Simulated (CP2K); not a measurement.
## Core excitations of pyrimidine

Where do the core excitations of pyrimidine lie (C K edge), and which settings decide that?

Main program and level: CP2K 2026.2; linear-response TDDFT with core-valence separation, all-electron GAPW.

### 1. Starting point

Bond lengths: C1–C2 1.376 Å, C2–N3 1.346 Å, N3–C4 1.342 Å, C4–N5 1.342 Å, C1–C6 1.376 Å, N5–C6 1.346 Å, C1–H7 1.081 Å, C2–H8 1.086 Å, C4–H9 1.084 Å, C6–H10 1.086 Å. Angles: C1–C2–N3 123.5°, C1–C2–H8 121.2°, N3–C2–H8 115.3°, C2–C1–C6 115.6°, C2–C1–H7 122.2°, C6–C1–H7 122.2°, C2–N3–C4 115.6°, N3–C4–N5 126.1°, N3–C4–H9 117.0°, N5–C4–H9 117.0°, C4–N5–C6 115.6°, C1–C6–N5 123.5°, C1–C6–H10 121.2°, N5–C6–H10 115.3°.

### 2. Relaxing the start structure

The start structure is a rough guess, built from the bonding pattern.

Contents of run.inp:

```
&GLOBAL
  PROJECT mol
  RUN_TYPE GEO_OPT
  PRINT_LEVEL LOW
  PREFERRED_DIAG_LIBRARY SCALAPACK
&END GLOBAL
&MOTION
  &GEO_OPT
    OPTIMIZER BFGS
    MAX_ITER 60
    MAX_FORCE 6.0E-4
    MAX_DR 6.0E-3
    RMS_DR 3.0E-3
  &END GEO_OPT
&END MOTION
&FORCE_EVAL
  &DFT
    BASIS_SET_FILE_NAME BASIS_MOLOPT_UZH
    POTENTIAL_FILE_NAME POTENTIAL_UZH
    CHARGE 0
    &MGRID
      CUTOFF 320
      REL_CUTOFF 40
    &END MGRID
    &SCF
      EPS_SCF 1.0E-6
      MAX_SCF 60
    &END SCF
    &XC
      &XC_FUNCTIONAL PBE
      &END XC_FUNCTIONAL
    &END XC
  &END DFT
  &SUBSYS
    &CELL
      ABC 12 12 12
      PERIODIC XYZ
    &END CELL
    &TOPOLOGY
      &CENTER_COORDINATES
      &END CENTER_COORDINATES
    &END TOPOLOGY
    &COORD
      C    -1.147100    0.071900    0.000900
      C    -0.488400   -1.136100   -0.005500
      N     0.852700   -1.252100   -0.006800
      C     1.535100   -0.096200   -0.001200
      N     1.002300    1.135900    0.005300
      C    -0.342700    1.188200    0.006200
      H    -2.225500    0.139500    0.001800
      H    -1.035400   -2.074300   -0.010000
      H     2.617300   -0.164000   -0.002100
      H    -0.768300    2.187400    0.011500
    &END COORD
    &KIND C
      BASIS_SET TZV2P-MOLOPT-PBE-GTH-q4
      POTENTIAL GTH-PBE-q4
    &END KIND
    &KIND N
      BASIS_SET TZV2P-MOLOPT-PBE-GTH-q5
      POTENTIAL GTH-PBE-q5
    &END KIND
    &KIND H
      BASIS_SET TZV2P-MOLOPT-PBE-GTH-q1
      POTENTIAL GTH-PBE-q1
    &END KIND
  &END SUBSYS
&END FORCE_EVAL
```

On the command line:

```
OMP_NUM_THREADS=4 cp2k.psmp -i run.inp -o run.out
```

Numbers of over 12 decimals in the logs are rounded to 6 here.

Output:

```text
 [... set-up and first SCF ...]
    16 DIIS/Diag.  0.54E-06    0.6     0.00000081       -44.9942695388 -1.97E-11
  *** SCF run converged in    16 steps ***
  Electronic density on regular grids:        -30.0000000000        0.0000000000
  Core density on regular grids:               29.9999999980       -0.0000000020
  Total charge density on r-space grids:       -0.0000000020
  Total charge density g-space grids:          -0.0000000020
  Overlap energy of the core charge distribution:               2.47709e-06
[...]
Total charge density on r-space grids:       -0.0000000018
  Total charge density g-space grids:          -0.0000000018
  Overlap energy of the core charge distribution:               1.94988e-06
  Self energy of the core charge distribution:               -108.647102
  Core Hamiltonian energy:                                     33.138715
  Hartree energy:                                              43.901353
  Exchange-correlation energy:                                -13.388722
  Total energy:                                               -44.995754
 ENERGY| Total FORCE_EVAL ( QS ) energy [hartree]            -44.995754
```

Wall time 2 min (4 threads of Arm Neoverse V2, shared host); peak memory 1.1 GiB; 5.2 min of CPU time.

The optimisation converged. Bond lengths (Å): C1–C2 1.395, C1–C6 1.395, C2–N3 1.344, N3–C4 1.344, C4–N5 1.344, N5–C6 1.345, C–H 1.089 to 1.093.

### 3. C K edge, PBEh(45%), aug-cc-pVDZ

One atom of each bonding pattern is excited: C1 (bonded to 2 C and H), C2 (bonded to C, N and H), counted 2 times and C4 (bonded to 2 N and H).

Contents of run.inp:

```
&GLOBAL
  PROJECT mol
  RUN_TYPE ENERGY
  PRINT_LEVEL LOW
  PREFERRED_DIAG_LIBRARY SCALAPACK
&END GLOBAL
&FORCE_EVAL
  &DFT
    BASIS_SET_FILE_NAME EMSL_BASIS_SETS
    POTENTIAL_FILE_NAME POTENTIAL
    AUTO_BASIS RI_XAS MEDIUM
    CHARGE 0
    &MGRID
      CUTOFF 300
      REL_CUTOFF 50
      NGRIDS 5
    &END MGRID
    &QS
      METHOD GAPW
    &END QS
    &POISSON
      PERIODIC NONE
      PSOLVER WAVELET
    &END POISSON
    &SCF
      SCF_GUESS ATOMIC
      EPS_SCF 1.0E-07
      MAX_SCF 60
    &END SCF
    &XC
      &XC_FUNCTIONAL
        &HYB_GGA_XC_PBEH
          _BETA 0.45
        &END HYB_GGA_XC_PBEH
      &END XC_FUNCTIONAL
      &HF
        FRACTION 0.45
        &MEMORY
          MAX_MEMORY 6000
        &END MEMORY
      &END HF
    &END XC
    &XAS_TDP
      &DONOR_STATES
        DEFINE_EXCITED BY_INDEX
        ATOM_LIST 1 2 4
        STATE_TYPES 1s 1s 1s
        N_SEARCH 6
        LOCALIZE
      &END DONOR_STATES
      TAMM_DANCOFF T
      N_EXCITED 30
      GRID C 150 200
      &KERNEL
        RI_REGION 3
        &XC_FUNCTIONAL
          &HYB_GGA_XC_PBEH
            _BETA 0.45
          &END HYB_GGA_XC_PBEH
        &END XC_FUNCTIONAL
        &EXACT_EXCHANGE
          FRACTION 0.45
        &END EXACT_EXCHANGE
      &END KERNEL
    &END XAS_TDP
    &LOCALIZE
    &END LOCALIZE
  &END DFT
  &SUBSYS
    &CELL
      ABC 13 13 13
      PERIODIC NONE
    &END CELL
    &TOPOLOGY
      &CENTER_COORDINATES
      &END CENTER_COORDINATES
    &END TOPOLOGY
    &COORD
      C    -1.139485    0.081126    0.000788
      C    -0.494744   -1.155341   -0.039806
      N     0.844312   -1.267182   -0.042642
      C     1.523458   -0.108316   -0.001551
      N     1.016705    1.135180    0.043354
      C    -0.325568    1.213509    0.041990
      H    -2.225747    0.158982    0.000015
      H    -1.059858   -2.090239   -0.072004
      H     2.613680   -0.186573   -0.005260
      H    -0.752753    2.218854    0.075116
    &END COORD
    &KIND C
      BASIS_SET aug-cc-pVDZ
      POTENTIAL ALL
    &END KIND
    &KIND N
      BASIS_SET aug-cc-pVDZ
      POTENTIAL ALL
    &END KIND
    &KIND H
      BASIS_SET aug-cc-pVDZ
      POTENTIAL ALL
    &END KIND
  &END SUBSYS
&END FORCE_EVAL
```

Output:

```text
[banner, memory and clock lines left out]
 [... set-up lines ...]
 [... banner ...]
 TOTAL NUMBERS AND MAXIMUM NUMBERS
  Total number of            - Atomic kinds:                                   3
                             - Atoms:                                         10
                             - Shell sets:                                    68
                             - Shells:                                        74
                             - Primitive Cartesian functions:                130
                             - Cartesian basis functions:                    186
                             - Spherical basis functions:                    174
  Maximum angular momentum of the orbital basis functions:                     2
 SCF PARAMETERS         Density guess:                                    ATOMIC
                        max_scf:                                              60
                        max_scf_history:                                       0
                        max_diis:                                              4
                        eps_scf:                                        1.00E-07
                        eps_scf_history:                                0.00E+00
                        eps_diis:                                       1.00E-01
                        eps_eigval:                                     1.00E-05
                        level_shift [a.u.]:                             0.000000
                        Mixing method:                           DIRECT_P_MIXING
                        No outer SCF
 Extrapolation method: initial_guess
 Number of electrons:                                                         42
 Number of occupied orbitals:                                                 21
 Number of molecular orbitals:                                                21
 Number of orbital functions:                                                174
 Number of independent orbital functions:                                    174
 SCF WAVEFUNCTION OPTIMIZATION
  Step     Update method      Time    Convergence         Total energy    Change
     1 P_Mix/Diag. 0.40E+00    6.2     0.98096882      -265.8864756485 -2.66E+02
     2 P_Mix/Diag. 0.40E+00    1.5     0.58688817      -264.9409406283  9.46E-01
     3 P_Mix/Diag. 0.40E+00    1.5     0.35494850      -264.5089428164  4.32E-01
     4 P_Mix/Diag. 0.40E+00    1.5     0.21387596      -264.3008694643  2.08E-01
     5 P_Mix/Diag. 0.40E+00    1.5     0.12850333      -264.1950233754  1.06E-01
     6 P_Mix/Diag. 0.40E+00    1.5     0.07689931      -264.1385701280  5.65E-02
     7 DIIS/Diag.  0.27E-02    1.5     0.06835516      -264.1073253782  3.12E-02
     8 DIIS/Diag.  0.28E-03    1.6     0.00037285      -264.0644118392  4.29E-02
     9 DIIS/Diag.  0.11E-03    1.5     0.00047994      -264.0644121066 -2.67E-07
    10 DIIS/Diag.  0.96E-04    1.5     0.00038648      -264.0644121474 -4.08E-08
    11 DIIS/Diag.  0.13E-04    1.5     0.00004653      -264.0644121828 -3.54E-08
    12 DIIS/Diag.  0.53E-05    1.5     0.00000489      -264.0644121837 -8.25E-10
    13 DIIS/Diag.  0.27E-05    1.5     0.00000449      -264.0644121837 -7.66E-11
    14 DIIS/Diag.  0.11E-05    1.5     0.00000104      -264.0644121837 -1.10E-11
    15 DIIS/Diag.  0.80E-06    1.5     0.00000049      -264.0644121837 -9.66E-13
    16 DIIS/Diag.  0.23E-06    1.5     0.00000016      -264.0644121837 -2.27E-13
    17 DIIS/Diag.  0.62E-07    1.5     0.00000004      -264.0644121837 -1.14E-13
  *** SCF run converged in    17 steps ***
  Electronic density on regular grids:        -30.8103956657       11.1896043343
  Core density on regular grids:               42.0000000000       -0.0000000000
  Hard and soft densities (Lebedev):         -213.3929915684     -202.2033869196
  Total Rho_soft + Rho1_hard - Rho1_soft      -42.0000003145
  Total charge density (r-space):              -0.0000003145
  Total Rho_soft + Rho0_soft (g-space):        -0.0000003707
  Overlap energy of the core charge distribution:               7.20023e-06
  Self energy of the core charge distribution:               -217.692036
  Core Hamiltonian energy:                                    -42.393207
  Hartree energy:                                              82.974388
  Exchange-correlation energy:                                 -8.214873
  Hartree-Fock Exchange energy:                               -15.888480
  GAPW| Exc from hard and soft atomic rho1:                   -12.558576
  GAPW| local Eh = 1 center integrals:                        -50.291635
  Total energy:                                              -264.064412
  !===========================================================================!
  !                              XAS TDP                                      !
  !    Starting TDDFPT driven X-rays absorption spectroscopy calculations     !
  !===========================================================================!
  # Create and initialize the XAS_TDP environment
 LOCALIZE| The spread relative to a set of orbitals is computed
 LOCALIZE| Orbitals to be localized: Those with index between          1 and        6
 LOCALIZE| Spread defined by the Berry phase operator
 LOCALIZE| Optimal unitary transformation generated by Jacobi algorithm
  XAS_TDP| Reference calculation: Restricted Closed-Shell Kohn-Sham
  XAS_TDP| Tamm-Dancoff Approximation (TDA): On
  XAS_TDP| Transition Dipole Representation: VELOCITY
  XAS_TDP| EPS_PGF_XAS: 1.0E-05 (= EPS_PGF_ORB)
  XAS_TDP| EPS_FILTER: 1.0E-10
  XAS_TDP| Radial Grid(s) Info: Kind,  na,  nr
                                   C, 150, 200
  XAS_TDP| RI Region's Radius:  3.00 Ang
  XAS_TDP| XC Kernel Functional(s) used for the kernel:
 [... set-up lines ...]
  XAS_TDP| Exact Exchange Kernel: Yes
  EXACT_EXCHANGE| Scale: 0.450
  EXACT_EXCHANGE| Potential : Coulomb
  EXACT_EXCHANGE| EPS_SCREENING: 1.0E-08
  XAS_TDP| Overlap matrix occupation:  1.00
  # Localizing core orbitals for better identification
    Spread Functional     sum_in -w_i ln(|z_in|^2)    sum_in w_i(1-|z_in|^2)
                          sum_in w_i(1-|z_in|^2)/n
    Initial Spread (Berry) :                 0.6757838364        0.6747523130
                                             0.1124587188
    Localization by iterative Jacobi rotation
    Localization  for spin   1 converged in      2 iterations
    Spread Functional     sum_in -w_i ln(|z_in|^2)    sum_in w_i(1-|z_in|^2)
                          sum_in w_i(1-|z_in|^2)/n
    Total Spread (Berry) :                   0.5354857942        0.5349540729
                                             0.0891590121
  # Diagonalize localized MOs wrt the KS matrix in the subspace of each excited
    atom for better donor state identification.
  # Assign the relevant subset of the    6  lowest energy MOs to excited atoms
                    Associated    Associated        Distance to   MO spread (Ang^2)
  Spin  MO index    atom index     atom kind    MO center (Ang)   -w_i ln(|z_ij|^2)
     1         3             4             C          6.611E-05           2.756E-02
     1         5             2             C          6.115E-05           2.756E-02
     1         6             1             C          1.468E-05           2.757E-02
  # Integrating the xc kernel on the atomic grids ...
      Excited atom, natoms in RI_REGION:
                 1                    9
                 2                    8
                 4                    7
  # Computing the RI 3-center Coulomb integrals ...
  # Computing the RI 3-center Exchange integrals for batch    1(/   2) of 2 atoms of kind: C
  # Start of calculations for donor state of type 1s for atom   2 of kind C
    The following localized MO(s) have been associated with the donor state(s)
    based on the overlap with the components of a minimal STO basis:
                                             Spin   MO index     overlap(sum)
                                                1          5          0.98739
    The next best overlap for spin 1 is 0.00000 for MO with index    1
    Mulliken population analysis retricted to the associated MO(s) yields:
                                                  Spin  MO index     charge
                                                     1         5      0.987
    Calculations done:
    First singlet XAS excitation energy (eV):                281.505429
  # Start of calculations for donor state of type 1s for atom   4 of kind C
    The following localized MO(s) have been associated with the donor state(s)
    based on the overlap with the components of a minimal STO basis:
                                             Spin   MO index     overlap(sum)
                                                1          3          1.00060
    The next best overlap for spin 1 is 0.00000 for MO with index    1
    Mulliken population analysis retricted to the associated MO(s) yields:
                                                  Spin  MO index     charge
                                                     1         3      1.001
    Calculations done:
    First singlet XAS excitation energy (eV):                281.985155
  # Computing the RI 3-center Exchange integrals for batch    2(/   2) of 1 atoms of kind: C
  # Start of calculations for donor state of type 1s for atom   1 of kind C
    The following localized MO(s) have been associated with the donor state(s)
    based on the overlap with the components of a minimal STO basis:
                                             Spin   MO index     overlap(sum)
                                                1          6          0.98397
    The next best overlap for spin 1 is 0.00000 for MO with index    1
    Mulliken population analysis retricted to the associated MO(s) yields:
                                                  Spin  MO index     charge
                                                     1         6      0.983
    Calculations done:
    First singlet XAS excitation energy (eV):                281.461835
  !===========================================================================!
  !     End of TDDFPT driven X-rays absorption spectroscopy calculations      !
  !===========================================================================!
 ENERGY| Total FORCE_EVAL ( QS ) energy [hartree]           -264.064412
```

Run time: 40 s. Hardware: 4 threads; peak memory 2 GiB.

174 basis functions. The leading line of an atom is its first one with 35 % of the strongest within 2.5 eV of its lowest line over the strength cut. The first lines with a strength over 0.0015, states within 0.01 eV together:

```csv
atom,energy (eV),states,"strength, one atom"
C1 (bonded to 2 C and H),281.46,1,0.0498
,284.45,1,0.0124
,285.85,1,0.0040
,286.09,1,0.0058
,287.26,1,0.0066
,287.92,1,0.0086
,288.30,1,0.0023
"C2 (bonded to C, N and H), 2 alike",281.50,1,0.0589
,285.61,1,0.0121
,286.71,1,0.0033
,287.27,1,0.0021
,287.45,1,0.0028
,288.17,1,0.0070
,288.41,1,0.0076
C4 (bonded to 2 N and H),281.99,1,0.0618
,286.28,1,0.0118
,286.98,1,0.0040
,287.68,1,0.0021
,288.17,1,0.0020
,288.83,1,0.0025
,288.88,1,0.0078
```

On this uncorrected scale the thresholds (GW2X ionisation energy less its shift, from the run below) lie at C1 286.7, C2 287.7 and C4 288.1 eV; lines above them are discretised continuum.

Broadened with Gaussians of full width 0.5 eV, alike atoms added (oscillator strength per eV; rows of zeros left out):

```csv
E (eV),sum,C1,C2,C4
280.75,0.001,0.000,0.000,0.000
281.00,0.022,0.009,0.013,0.000
281.25,0.165,0.057,0.108,0.000
281.50,0.321,0.092,0.220,0.009
281.75,0.214,0.037,0.114,0.063
282.00,0.134,0.004,0.015,0.115
282.25,0.054,0.000,0.000,0.053
282.50,0.006,0.000,0.000,0.006
283.75,0.001,0.000,0.001,0.000
284.00,0.004,0.002,0.002,0.000
284.25,0.016,0.015,0.002,0.000
284.50,0.023,0.023,0.000,0.000
284.75,0.009,0.009,0.000,0.000
285.00,0.002,0.001,0.001,0.000
285.25,0.011,0.000,0.011,0.000
285.50,0.042,0.002,0.040,0.000
285.75,0.048,0.010,0.037,0.001
286.00,0.034,0.016,0.009,0.009
286.25,0.035,0.012,0.002,0.022
286.50,0.028,0.006,0.008,0.013
286.75,0.024,0.004,0.014,0.006
287.00,0.026,0.007,0.011,0.008
287.25,0.034,0.013,0.017,0.005
287.50,0.033,0.009,0.019,0.005
287.75,0.032,0.014,0.013,0.006
288.00,0.048,0.017,0.026,0.004
288.25,0.060,0.009,0.047,0.004
288.50,0.049,0.004,0.037,0.008
288.75,0.053,0.005,0.018,0.030
289.00,0.068,0.009,0.021,0.038
289.25,0.055,0.019,0.020,0.016
289.50,0.058,0.027,0.023,0.009
289.75,0.057,0.019,0.029,0.009
290.00,0.041,0.013,0.024,0.004
290.25,0.029,0.004,0.023,0.002
290.50,0.036,0.001,0.033,0.002
290.75,0.043,0.001,0.036,0.007
291.00,0.069,0.001,0.047,0.021
291.25,0.065,0.001,0.037,0.026
291.50,0.049,0.002,0.019,0.028
```

(Continued in part 2 of 2.)

[Banner, clock and machine lines of the logs are left out without a mark of their own.]

[Logs are printed without paths, hosts, clocks, repeated set-up lines and the standing remarks that a program may print on its own settings, such as how far it seeks lower states.]

[Hosts, paths, dates, database ids (printed as entryN), source tags and the programs' standing remarks are cut or masked in the printed files.]
